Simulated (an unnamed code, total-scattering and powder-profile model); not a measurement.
**A powder scan of CdCu2S2**

Simulated profile: kinematic lines, pseudo-Voigt shape with a Gaussian part from the instrument and a Lorentzian part 0.9λ/(D cos θ) + 4ε tan θ from the sample; no absorption or asymmetry.

Set-up: Cu Kα1+Kα2 X-rays, λ = 1.5406 Å (Kα1); 10° to 85° in steps of 0.02°; instrument width H² = U tan²θ + V tan θ + W with U = 0.0153, V = -0.00673, W = 0.00581 deg²; strongest peak 30000 counts, Poisson noise, background 5 % of it at low angle. The phase is pure CdCu2S2. A made-up structure: cell and coordinates come from a PBEsol relaxation of a made-up starting structure. Peaks picked from the smoothed scan:

| 2θ (°) | height | FWHM (°) |
| --- | --- | --- |
| 27.571 | 5.0 | 0.145 |
| 30.462 | 100.0 | 0.144 |
| 39.024 | 49.3 | 0.167 |
| 41.873 | 6.0 | 0.174 |
| 47.842 | 40.4 | 0.130 |
| 47.958 | 22.0 | 0.032 |
| 50.577 | 23.0 | 0.122 |
| 50.704 | 12.4 | 0.043 |
| 56.102 | 3.6 | 0.112 |
| 57.778 | 11.6 | 0.120 |
| 57.926 | 6.0 | 0.058 |
| 63.377 | 8.5 | 0.127 |
| 63.551 | 4.7 | 0.069 |
| 64.120 | 6.9 | 0.115 |
| 64.289 | 3.4 | 0.069 |
| 65.424 | 7.1 | 0.123 |
| 65.600 | 3.8 | 0.075 |
| 72.164 | 6.0 | 0.133 |
| 72.372 | 3.0 | 0.078 |
| 73.110 | 1.7 | 0.150 |
| 78.204 | 7.2 | 0.141 |
| 78.437 | 3.9 | 0.085 |
| 79.558 | 1.0 | 0.129 |
| 83.151 | 6.1 | 0.149 |
| 83.403 | 3.2 | 0.100 |
| 83.809 | 2.3 | 0.138 |
| 84.071 | 1.2 | 0.092 |

Picked widths are read at half the prominence, so those of peaks with close neighbours or at the end of the range are artefacts. Some picked peaks are Kα2 partners.

Q: What cell do the peaks give, and how far can it be trusted?

On hexagonal axes (1/d² = 4(h² + hk + k²)/(3a²) + l²/c²) the peaks free of neighbours at other d are 27.571° = 002, 30.462° = 101, 39.024° = 102, 41.873° = 003, 47.842° = 110, 50.577° = 013, 56.102° = 112, 57.778° = 201, 63.377° = 022, 64.120° = 104, 65.424° = 113, 72.164° = 203, 73.110° = 005, 78.204° = 211, 83.151° = 212, 83.809° = 024. Least squares on the picked positions gives a = 3.7997 Å, c = 6.4672 Å, r.m.s. 0.0050° in 2θ. The other picked peaks are weak, overlap or lie at the end of the range, and are left out of the fit. Where Kα1 and Kα2 aren't resolved the maximum lies above the Kα1 position, which biases the cell low.

The simulation used a = 3.7996 Å, c = 6.4678 Å in P-3m1, with crystallites of 200 nm; 20 lines above 0.2 % of the strongest lie in the range and 27 maxima were picked. The fitted edges miss the true ones by up to 0.0006 Å.

In the true structure no condition holds for general hkl: the lattice is primitive. The space group sets no further condition on zones or rows. Absences alone leave P3, P-3, P312, P321, P3m1, P31m, P-31m, P-3m1, P6, P-6, P6/m, P622, P6mm, P-6m2, P-62m and P6/mmm; intensities must choose among them.

Measured cost: 24 s on 4 threads of Arm Neoverse V2, shared host (unnamed code, cell relaxation, PBEsol, spin-polarised, CdCu2S2, 5 atoms, k-mesh 8×8×4, cutoff 420 eV).

[A formula made up here can match a known compound.]
